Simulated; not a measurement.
# CH2 on Al(111), bridge start, 2x2 cell: photoemission fingerprints, part 3 of 5

Wanted: core-level shifts and unfolded surface bands for CH2 on Al(111), bridge start, 2x2 cell.

DFT, PBE, plane-wave PAW, default files, scalar-relativistic.

So far, work function, upper face (eV): step 2 (the clean face) 4.02; step 3 (relaxing the atoms) 3.38.

## Step 4: Layer-resolved bands, DOS and potential (continued)

A(k,E), total over k along the path and E. Zero: Fermi level.

Values in eV⁻¹, 12 rows by 16 columns, each cell a mean:
```
1.29 1.09 1.60 1.90 0.99 1.04 1.30 1.10 0.96 1.38 0.79 0.81 0.66 1.28 1.45 1.28
1.37 1.18 1.44 1.24 0.42 0.86 1.01 1.03 0.68 0.82 1.14 0.77 0.86 1.29 1.52 1.37
1.22 1.56 1.77 0.95 0.23 0.14 0.16 0.13 0.12 0.52 1.02 0.74 0.70 0.72 1.36 1.35
1.01 1.43 1.50 0.32 0.73 0.51 0.18 0.27 0.73 0.62 0.89 0.96 1.07 1.18 1.32 0.88
1.47 1.68 0.94 0.30 0.13 0.49 0.83 0.74 0.25 0.16 0.82 0.97 0.83 0.70 1.14 1.60
2.08 1.94 0.39 0.53 0.25 0.10 0.09 0.09 0.12 0.46 0.70 0.93 0.77 0.90 1.27 1.79
2.44 0.88 0.61 0.38 0.65 0.45 0.16 0.25 0.61 0.53 0.48 1.18 1.05 1.03 1.11 2.32
1.60 0.72 0.42 0.53 0.26 0.54 0.80 0.71 0.36 0.28 0.50 0.95 1.34 1.55 1.83 2.18
0.62 0.75 0.56 0.46 0.56 0.24 0.18 0.21 0.29 0.51 0.40 0.74 1.65 1.91 1.73 0.43
0.18 0.87 0.58 0.40 0.42 0.59 0.43 0.52 0.70 0.41 0.56 0.75 1.29 0.83 0.24 0.13
0.12 0.52 0.76 0.56 0.36 0.38 0.61 0.52 0.26 0.46 0.66 0.89 0.25 0.17 0.14 0.12
0.19 0.35 1.04 0.69 0.75 0.41 0.14 0.24 0.67 0.71 0.81 0.79 0.37 0.32 0.24 0.18
```
Columns: k along the path (Å⁻¹) from 0 to 3.47; rows upwards: E (eV) from -7.7 to 3.7.

A(k,E), top over k along the path and E. Zero: Fermi level.

Values in eV⁻¹, 12 rows by 16 columns, each cell a mean:
```
0.32 0.31 0.49 0.54 0.43 0.55 0.55 0.52 0.50 0.49 0.28 0.23 0.20 0.31 0.40 0.32
0.35 0.34 0.39 0.29 0.21 0.36 0.40 0.43 0.31 0.24 0.34 0.24 0.25 0.31 0.36 0.34
0.30 0.39 0.38 0.24 0.11 0.09 0.11 0.08 0.07 0.14 0.25 0.20 0.17 0.17 0.30 0.34
0.23 0.30 0.26 0.09 0.21 0.16 0.08 0.12 0.23 0.18 0.21 0.25 0.28 0.31 0.33 0.19
0.35 0.31 0.22 0.10 0.05 0.15 0.23 0.20 0.08 0.06 0.17 0.23 0.20 0.17 0.24 0.40
0.49 0.44 0.14 0.15 0.08 0.05 0.05 0.04 0.05 0.14 0.16 0.20 0.19 0.22 0.34 0.40
0.54 0.30 0.21 0.13 0.19 0.14 0.06 0.09 0.19 0.17 0.16 0.30 0.31 0.32 0.30 0.54
0.39 0.23 0.13 0.15 0.09 0.15 0.21 0.19 0.10 0.09 0.15 0.21 0.31 0.33 0.43 0.45
0.20 0.18 0.17 0.14 0.17 0.09 0.08 0.08 0.11 0.15 0.13 0.23 0.34 0.38 0.32 0.19
0.09 0.20 0.16 0.12 0.12 0.18 0.15 0.17 0.20 0.13 0.19 0.21 0.28 0.22 0.14 0.09
0.10 0.14 0.19 0.18 0.13 0.12 0.17 0.16 0.10 0.16 0.21 0.22 0.11 0.12 0.12 0.11
0.18 0.31 0.38 0.25 0.28 0.19 0.12 0.15 0.27 0.27 0.28 0.36 0.34 0.30 0.22 0.17
```
Columns: k along the path (Å⁻¹) from 0 to 3.47; rows upwards: E (eV) from -7.7 to 3.7.

A(k,E), middle over k along the path and E. Zero: Fermi level.

Ten even steps from '_' (0.01 eV⁻¹) to '@' (1.45 eV⁻¹), each cell a mean:
```
....::..::::--==__________________::::........__..----::::..
..--::..----++::________________..::..__..__....::::----::..
::::..::::--==______............__..::::....__....----::::::
--::--::::==..______________________::::__....::::::..::::--
::::--------..______________________....::..::..__..--..::::
::------====....__________________..::::..::::......--::::::
::__..--==..____....____________..____..::......::::::::..::
__..::--==__________............______--::::..::....::==..__
----::**....__________________________..::..::........::==--
--::**--____..________________________..--......__....--==--
++****..______..__________________....__........::::::..--++
==##--__..____....______________....____::==......::..::++++
##++..____________....______........____....::::::....----**
%%......__..________..::::::....________..----::::--==--==@@
..--__..____..______________________..____..--====--::==**..
__....__..________________________________..--::::--####..__
__::::..______......____________....____......%%@@%%--______
____::......______....________....______......::..__________
____......__..______............______......--______________
______--........____________________..__..::..______________
______..::........________________........::________________
________....__......__________......__..::..________________
```
Columns: k along the path (Å⁻¹) from 0 to 3.47; rows upwards: E (eV) from -7.7 to 3.7.

A(k,E), bottom over k along the path and E. Zero: Fermi level.

Ten even steps from '_' (0.00 eV⁻¹) to '@' (1.34 eV⁻¹), each cell a mean:
```
----++::==--**--................::====..----::....====--====
++**--::++##**--::::..........::----::..--::::::--==++++++++
++--::==--**++....::==========--..::--++::::..::::++**++--++
++--++--++##::__________....________====..::::------==++++**
--==++++**==--______________________::::--..--::....====++--
--**++++##==::--::______________..----==..----::::--==++==--
--..--%%==..__..----__________::--....::--::::--======--::--
::--##++==________..==========--..____--====::====----++--..
****++**..::__________......__________..==::==::::....--****
==++%%--....::______________________..::====::......--++**==
@@%%++::..__....__________________..::__..------====--::==%%
%%##--..::....::::______________....__..::++::------::::**%%
@@++::......____..::::..____..::::........::==----::::++##@@
++::::....::..____..::------::..______::..--==--::==##******
..==..::____::::________..________..::......--%%##******++..
__..--..::..__..__________________..........==--==++**==____
__::::::......::--::__________..::::..__::..::####**::______
____::--..::____..::::........::::..__....::::....__________
____..::::__::....__::--------::..__..::..::::______________
______--::::......________________......----..______________
________--::......______________..::..::::::________________
________..--....::::..________::::....::::__________________
```
Columns: k along the path (Å⁻¹) from 0 to 3.47; rows upwards: E (eV) from -7.7 to 3.7.

Peaks of A(k,E) at the labelled points: for each region the eleven nearest the zero at most, each over 6 % of that point's highest, less those above the energy where the solved bands run out; weight and spread sum the levels within three half widths or 0.3 eV, so near peaks share levels. Peaks of the spectral function, the first 40 of 129 rows:

| point | weight on | E (eV) | A (1/eV) | weight near the peak | rms spread of levels (eV) |
| --- | --- | --- | --- | --- | --- |
| K | total | -2.74 | 3.031 | 2.089 | 0.197 |
| K | total | -2.58 | 2.756 | 1.142 | 0.091 |
| K | total | -1.94 | 4.764 | 2.276 | 0.092 |
| K | total | -1 | 3.003 | 1.183 | 0.097 |
| K | total | -0.54 | 2.85 | 0.823 | 0 |
| K | total | 0.56 | 2.848 | 1.102 | 0.097 |
| K | total | 1.34 | 1.305 | 0.361 | 0.033 |
| K | total | 1.76 | 2.443 | 0.67 | 0 |
| K | total | 2.18 | 2.948 | 1.127 | 0.068 |
| K | total | 2.62 | 1.074 | 0.33 | 0.132 |
| K | total | 3.04 | 1.811 | 0.636 | 0.067 |
| K | top | -2.74 | 0.686 | 0.368 | 0.181 |
| K | top | -2.58 | 0.622 | 0.27 | 0.091 |
| K | top | -2.08 | 1.097 | 0.439 | 0.094 |
| K | top | -1 | 1.125 | 0.465 | 0.1 |
| K | top | -0.54 | 0.505 | 0.134 | 0 |
| K | top | 0.56 | 0.576 | 0.236 | 0.104 |
| K | top | 0.76 | 0.372 | 0.236 | 0.104 |
| K | top | 1.32 | 0.38 | 0.11 | 0.032 |
| K | top | 1.76 | 0.507 | 0.133 | 0 |
| K | top | 2.16 | 0.822 | 0.312 | 0.067 |
| K | top | 2.6 | 0.273 | 0.194 | 0.209 |
| K | middle | -3.16 | 3.274 | 1.334 | 0.068 |
| K | middle | -1.9 | 1.518 | 0.699 | 0.092 |
| K | middle | -1.02 | 0.918 | 0.363 | 0.097 |
| K | middle | -0.54 | 0.722 | 0.204 | 0 |
| K | middle | 0.56 | 0.849 | 0.352 | 0.104 |
| K | middle | 0.76 | 0.541 | 0.352 | 0.104 |
| K | middle | 1.32 | 0.36 | 0.094 | 0.03 |
| K | middle | 1.76 | 0.772 | 0.217 | 0 |
| K | middle | 2.18 | 0.757 | 0.29 | 0.069 |
| K | middle | 2.62 | 0.286 | 0.078 | 0.114 |
| K | middle | 3.04 | 0.377 | 0.125 | 0.063 |
| K | bottom | -3.04 | 1.938 | 1.112 | 0.171 |
| K | bottom | -2.74 | 1.543 | 1.067 | 0.197 |
| K | bottom | -2.58 | 1.509 | 0.652 | 0.091 |
| K | bottom | -1.96 | 2.59 | 1.137 | 0.084 |
| K | bottom | -1 | 0.964 | 0.354 | 0.093 |
| K | bottom | -0.52 | 1.623 | 0.485 | 0 |
| K | bottom | 0.56 | 1.422 | 0.512 | 0.087 |

The DOS has structure finer than the step of the table below, so its rows give means over 0.5 eV, whole bins alone (the curve runs from -15.3 to 3.48 eV). Peaks (eV: height): total -2.02: 7.77, 0.97: 8.96, 2.67: 10.2, 3.38: 10.8; Al 3p -4.83: 3.67, -2.02: 5.61, 0.97: 5.63, 2.67: 6.00; Al 3s -4.83: 1.96, 0.88: 2.55, 2.58: 2.44, 3.38: 2.13; C 2p -7.42: 1.77, -6.03: 0.623; H 1s -13.32: 1.84, -7.42: 0.864.

DOS against E, zero at the Fermi level; means over each step; values in states/eV/cell:

| E (eV) | total | Al 3p | Al 3s | C 2p | H 1s | C 2s |
| --- | --- | --- | --- | --- | --- | --- |
| -14.5 | 0 | 0 | 0 | 0 | 0 | 0 |
| -14.0 | 0.00269 | 3.6e-4 | 2.2e-4 | 1.5e-5 | 7.2e-4 | 0.00133 |
| -13.5 | 3.22 | 0.473 | 0.230 | 0.0197 | 0.865 | 1.59 |
| -13.0 | 0.780 | 0.118 | 0.0524 | 0.00490 | 0.210 | 0.385 |
| -12.5 | 0 | 0 | 0 | 0 | 0 | 0 |
| -12.0 | 0 | 0 | 0 | 0 | 0 | 0 |
| -11.5 | 1.1e-5 | 0 | 9.1e-6 | 0 | 0 | 0 |
| -11.0 | 0.233 | 0.0549 | 0.174 | 0.00131 | 5.6e-4 | 0.00114 |
| -10.5 | 1.19 | 0.435 | 0.734 | 0.00704 | 0.00335 | 0.00503 |
| -10.0 | 1.31 | 0.664 | 0.622 | 0.0103 | 0.00480 | 0.00444 |
| -9.5 | 2.39 | 1.28 | 1.03 | 0.0395 | 0.0171 | 0.0122 |
| -9.0 | 2.62 | 1.53 | 0.994 | 0.0617 | 0.0247 | 0.00902 |
| -8.5 | 2.66 | 1.59 | 0.908 | 0.105 | 0.0410 | 0.00544 |
| -8.0 | 4.12 | 2.18 | 1.34 | 0.398 | 0.171 | 0.00877 |
| -7.5 | 5.72 | 2.47 | 1.39 | 1.23 | 0.590 | 0.00560 |
| -7.0 | 4.55 | 2.37 | 1.20 | 0.655 | 0.298 | 0.00196 |
| -6.5 | 4.15 | 2.39 | 1.17 | 0.406 | 0.155 | 0.00105 |
| -6.0 | 4.84 | 2.60 | 1.48 | 0.555 | 0.165 | 0.00439 |
| -5.5 | 5.40 | 3.00 | 1.78 | 0.460 | 0.106 | 0.00965 |
| -5.0 | 5.34 | 3.07 | 1.69 | 0.431 | 0.0842 | 0.0181 |
| -4.5 | 5.33 | 3.18 | 1.60 | 0.416 | 0.0603 | 0.0220 |
| -4.0 | 5.79 | 3.53 | 1.65 | 0.464 | 0.0558 | 0.0301 |
| -3.5 | 5.94 | 3.76 | 1.51 | 0.506 | 0.0534 | 0.0309 |
| -3.0 | 6.75 | 4.58 | 1.55 | 0.452 | 0.0395 | 0.0286 |
| -2.5 | 6.68 | 4.67 | 1.42 | 0.403 | 0.0448 | 0.0357 |
| -2.0 | 6.78 | 4.86 | 1.38 | 0.357 | 0.0263 | 0.0336 |
| -1.5 | 5.68 | 3.84 | 1.44 | 0.199 | 0.0244 | 0.0380 |
| -1.0 | 6.34 | 4.23 | 1.69 | 0.170 | 0.0231 | 0.0293 |
| -0.5 | 6.63 | 4.21 | 1.93 | 0.145 | 0.0262 | 0.0378 |
| 0.0 | 6.95 | 4.47 | 1.98 | 0.0991 | 0.0231 | 0.0299 |
| 0.5 | 7.53 | 4.81 | 2.08 | 0.111 | 0.0364 | 0.0489 |
| 1.0 | 8.26 | 5.24 | 2.21 | 0.116 | 0.0467 | 0.0516 |
| 1.5 | 6.99 | 4.27 | 1.94 | 0.0807 | 0.0501 | 0.0528 |
| 2.0 | 7.75 | 4.59 | 2.11 | 0.0874 | 0.0747 | 0.0753 |
| 2.5 | 9.65 | 5.69 | 2.36 | 0.120 | 0.120 | 0.0776 |
| 3.0 | 9.43 | 5.39 | 1.95 | 0.115 | 0.174 | 0.0936 |

This run's widths, added to any smearing of the DOS itself: Gaussian 0.2 eV, Lorentzian 0.05 eV plus 0.03 an eV of depth. Table of intensity by binding energy, zero at the Fermi level; values in % of the maximum within 13 eV:

```csv
binding energy (eV),21.2 eV,150 eV,1486.7 eV,8047.8 eV
-1.0,0.406,1.29,1.22,1.20
-0.5,0.638,2.36,2.31,2.28
0.0,8.35,48.8,51.7,51.5
0.5,18.0,89.7,94.8,94.8
1.0,18.5,87.0,85.1,83.6
1.5,20.3,81.7,76.2,73.9
2.0,31.0,98.7,79.1,73.1
2.5,34.4,96.8,78.4,73.0
3.0,36.6,96.5,81.8,77.9
3.5,39.7,87.8,77.7,75.9
4.0,37.8,87.4,82.3,81.8
4.5,35.2,81.1,79.2,79.5
5.0,37.0,80.3,80.5,81.7
5.5,40.1,80.7,82.6,84.5
6.0,46.6,73.9,70.6,72.0
6.5,40.8,64.3,59.3,59.7
7.0,60.2,70.6,59.7,60.0
7.5,92.0,86.4,66.0,66.1
8.0,39.6,62.9,61.2,62.2
8.5,15.9,42.7,46.1,46.9
9.0,10.3,39.2,46.1,47.5
9.5,7.48,34.5,43.8,45.9
10.0,4.20,22.7,30.7,32.6
10.5,3.18,18.8,28.1,30.5
11.0,1.47,8.54,11.5,12.3
11.5,-,5.07,4.27,3.98
12.0,-,6.63,3.91,3.05
12.5,-,14.3,6.75,4.38
13.0,-,66.1,28.3,16.5
13.5,-,128,54.5,31.3
14.0,-,24.6,10.7,6.34
14.5,-,7.96,3.63,2.28
15.0,-,3.98,1.92,1.27
```

Maxima picked by a test of local sharpness, so broad peaks and shoulders can be missing; peaks within 0.45 eV of a curve's cut are left out. Valence peaks, by row:

```csv
photon energy (eV),binding energy (eV),height (% of the maximum within 13 eV),main shell,its share (%)
21.2,7.4,100,C 2p,67.92
21.2,6,46.78,C 2p,71.08
21.2,4.8,37.86,C 2p,71.95
21.2,3.45,39.95,C 2p,77.62
21.2,2.05,31.69,C 2p,74.35
21.2,1.35,21.39,C 2p,62.21
21.2,0.75,18.86,C 2p,56.56
150,13.35,152.4,C 2s,89.12
150,7.4,89.25,C 2p,33.71
150,5.55,81.04,Al 3p,40.94
150,4.75,85.98,Al 3p,43.6
150,3.9,89.07,Al 3p,45.5
150,2.85,98.36,Al 3p,53
150,2.05,100,Al 3p,57.23
150,1.3,89.01,Al 3p,54.58
150,0.3,93.32,Al 3p,51.59
1487,13.35,64.64,C 2s,84.22
1487,9.25,46.51,Al 3s,88.39
1487,7.75,66.64,Al 3s,86.5
1487,5.5,82.75,Al 3s,86.77
1487,4.8,85.57,Al 3s,85.25
1487,3.9,83.82,Al 3s,83.17
1487,2.85,83.47,Al 3s,79.08
1487,2.05,79.67,Al 3s,76.04
1487,0.3,100,Al 3s,83.44
8048,13.35,37.01,C 2s,74.9
8048,9.25,48.36,Al 3s,97.57
8048,7.8,67.46,Al 3s,97.51
8048,5.55,84.73,Al 3s,97.57
8048,4.8,86.48,Al 3s,97.07
8048,3.9,83.19,Al 3s,96.48
8048,2.85,79.37,Al 3s,95.58
8048,2,73.52,Al 3s,94.72
8048,0.3,100,Al 3s,96.5
```

The planar mean, electrostatic potential oscillates, so the rows of the table below give means over windows of 1 Å about each position, cut where the curve ends. Its maxima inside the range that stand out by 2 % of the span (Å: eV): 1.2: 4.03, 8.6: -0.581, 11.0: -0.734, 13.2: -0.722. Its minima: 7.6: -7.30, 9.8: -7.45, 12.2: -7.46, 14.4: -7.43.

From the Fermi level. Planar mean, electrostatic potential against z; means over each step:

```
z (Å)  planar mean, electrostatic potential (eV)
    0                                       3.80
    1                                       3.98
    2                                       4.03
    3                                       4.03
    4                                       4.02
    5                                       3.90
    6                                       2.43
    7                                      -5.04
    8                                      -5.27
    9                                      -3.13
   10                                      -6.86
   11                                      -2.31
   12                                      -6.94
   13                                      -2.99
   14                                      -5.59
   15                                      -5.39
   16                                     -0.377
   17                                       2.61
   18                                       3.38
   19                                       3.41
   20                                       3.41
   21                                       3.41
   22                                       3.41
   23                                       3.48
```

Shapes are the site's partial DOS without matrix elements, which overweights lines from ligand s bands. Intensity against emission energy less the core level's binding energy, zero at the Fermi level; read off at these points; 7 of 9 lines; values in % of the unpolarised maximum:

| emission energy less the core level's binding energy (eV) | C K | C K, E along x | C K, E along y | C K, E along z | Al K-beta | Al K-beta, E along x | Al K-beta, E along y |
| --- | --- | --- | --- | --- | --- | --- | --- |
| -15.00 | 0.294 | 0.353 | 0.155 | 0.373 | 1.11 | 1.10 | 1.23 |
| -14.50 | 0.403 | 0.405 | 0.210 | 0.594 | 1.64 | 1.60 | 1.87 |
| -14.00 | 0.765 | 0.473 | 0.402 | 1.42 | 2.97 | 2.82 | 3.51 |
| -13.50 | 1.38 | 0.559 | 0.730 | 2.86 | 4.74 | 4.45 | 5.69 |
| -13.00 | 1.24 | 0.663 | 0.635 | 2.41 | 4.42 | 4.21 | 5.25 |
| -12.50 | 0.786 | 0.801 | 0.368 | 1.19 | 3.12 | 3.06 | 3.52 |
| -12.00 | 0.737 | 0.995 | 0.308 | 0.908 | 2.93 | 2.94 | 3.13 |
| -11.50 | 0.917 | 1.28 | 0.338 | 1.13 | 3.94 | 3.94 | 4.03 |
| -11.00 | 1.37 | 1.75 | 0.423 | 1.93 | 6.74 | 6.74 | 6.80 |
| -10.50 | 2.21 | 2.62 | 0.596 | 3.41 | 11.8 | 12.1 | 12.1 |
| -10.00 | 3.78 | 4.38 | 0.911 | 6.06 | 18.4 | 19.0 | 18.9 |
| -9.50 | 6.85 | 8.55 | 1.50 | 10.5 | 25.9 | 26.5 | 26.3 |
| -9.00 | 11.9 | 18.7 | 2.39 | 14.4 | 32.4 | 34.0 | 33.7 |
| -8.50 | 24.2 | 47.7 | 3.52 | 21.4 | 38.2 | 40.7 | 40.3 |
| -8.00 | 57.6 | 131 | 5.33 | 37.1 | 45.2 | 47.1 | 46.8 |
| -7.50 | 96.9 | 227 | 8.24 | 55.7 | 50.6 | 52.2 | 53.0 |
| -7.42 | 99.3 | 231 | 8.83 | 58.2 | 51.2 | 52.8 | 53.8 |
| -7.32 | 99.7 | 228 | 9.65 | 61.1 | 51.7 | 53.5 | 54.8 |
| -7.00 | 86.4 | 178 | 12.8 | 68.4 | 53.1 | 55.5 | 57.6 |
| -6.50 | 63.5 | 86.0 | 18.7 | 85.8 | 55.6 | 59.9 | 61.6 |
| -6.00 | 61.3 | 44.1 | 26.9 | 113 | 59.7 | 65.2 | 66.2 |
| -5.82 | 60.8 | 35.7 | 31.3 | 116 | 61.3 | 67.2 | 68.2 |
| -5.50 | 57.8 | 25.3 | 41.3 | 107 | 64.3 | 70.8 | 71.6 |
| -5.00 | 53.7 | 17.5 | 60.0 | 83.6 | 68.7 | 76.5 | 76.6 |
| -4.50 | 53.6 | 13.4 | 82.1 | 65.4 | 72.8 | 81.3 | 80.6 |
| -4.00 | 56.5 | 10.6 | 104 | 55.3 | 78.2 | 85.8 | 84.2 |
| -3.50 | 58.6 | 8.41 | 119 | 48.7 | 86.2 | 90.4 | 88.1 |
| -3.12 | 56.8 | 7.03 | 123 | 40.2 | 93.1 | 94.2 | 91.7 |
| -3.00 | 55.6 | 6.75 | 123 | 37.4 | 95.0 | 95.4 | 92.8 |
| -2.50 | 49.7 | 5.96 | 114 | 28.9 | 99.8 | 98.3 | 96.3 |
| -2.00 | 40.7 | 4.63 | 96.3 | 21.2 | 97.8 | 94.9 | 95.9 |
| -1.50 | 29.1 | 3.91 | 67.3 | 16.3 | 92.0 | 86.9 | 88.7 |
| -1.00 | 22.5 | 3.28 | 50.2 | 14.0 | 88.8 | 82.3 | 83.9 |
| -0.50 | 17.2 | 2.26 | 34.9 | 13.9 | 79.5 | 72.1 | 73.3 |
| 0.00 | 8.44 | 1.22 | 14.9 | 8.16 | 50.3 | 44.3 | 44.6 |
| 0.50 | 2.11 | 0.533 | 3.41 | 1.98 | 19.1 | 16.7 | 16.7 |
| 1.00 | 0.759 | 0.357 | 1.20 | 0.680 | 7.46 | 6.78 | 6.81 |

Run time: 1.9 min on 4 threads of Arm Neoverse V2, shared host (SCF, states at listed k-points, fields at the nuclei and DOS, PBE, Al16H2C, 19 atoms, k-mesh 12×12×1, cutoff 420 eV).

[end of part 3 of 5]

[Logs are printed without paths, hosts, clocks, repeated set-up lines and the standing remarks that a program may print on its own settings, such as how far it seeks lower states.]

[Hosts, paths, dates, database ids (printed as entryN), source tags and the programs' standing remarks are cut or masked in the printed files.]

[Maps of the electrostatic potential energy from the program leave out the sawtooth potential of an applied field or a dipole correction, so their vacuum need not be flat; work functions include it.]
